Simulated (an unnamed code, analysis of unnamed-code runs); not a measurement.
# Calculated records

## Vibrations at Mg_In in InP (F-43m)

The cell holds 64 atoms: 31 In, 32 P and 1 Mg. Its edges and angles: a = 11.920 Å, b = 11.920 Å, c = 11.920 Å, α = 90.0°, β = 90.0°, γ = 90.0°. It derives from InP (space group F-43m). Nearest the centre at fractional (0.500, 0.500, 0.500): Mg57 at 0.01 Å, P8 at 2.54 Å, P31 at 2.54 Å, P53 at 2.55 Å, P46 at 2.55 Å, In19 at 4.18 Å, In28 at 4.18 Å, In12 at 4.18 Å. The cell carries charge −1.

| Property | Result |
| --- | --- |
| method | plane-wave PAW DFT, PBE; finite-displacement force constants among the atoms nearest to a defect, the others at rest |
| program | unnamed code |
| settings | cutoff 420 eV, 1×1×1 k-mesh, smearing width 0.01 eV, host energy dense -3177 eV/atom, host miss at planned k 0.0590979 eV/atom, planned k 1x1x1 Gamma-centred, sites displaced 5, PAW set soft 2, cell from the host's, relaxed in a run of its own |
| cost | 1 run, 8.5 min in all on 4 threads of Arm Neoverse V1, shared host (the runs of this entry) |
| notes | The cell carries charge −1 in a uniform background. One k-point samples the zone, so gaps and level spacings can miss the band edges. Limits: harmonic modes at zero temperature, the far atoms held, one cell of 64 atoms sampled at the zone centre, and PBE’s own bond lengths, which move frequencies by a few per cent. |
| atoms displaced | 5 |
| highest modes | 335 (3 modes), 291 (5 modes), 280, 279 (3 modes) cm⁻¹ |
| highest mode lies on | Mg57 and 4 P, share 1.00 |

The highest mode among the displaced atoms lies at 335 cm⁻¹, with a share of 1.00 on Mg57 and 4 P. More than 3 % above the host's highest zone-centre mode (320 cm⁻¹, from a linear-response run of the host's unit cell, which may be at another functional or a lower cutoff, so it is good to some per cent) lie 335 cm⁻¹ (3 modes, Mg57 and 4 P). A mode above the host's spectrum can't spread into the crystal, and holding atoms can only lower the highest mode, so that one is local unless the host has higher modes off the zone centre.

[Hosts, paths, dates, database ids (printed as entryN), source tags and the programs' standing remarks are cut or masked in the printed files.]
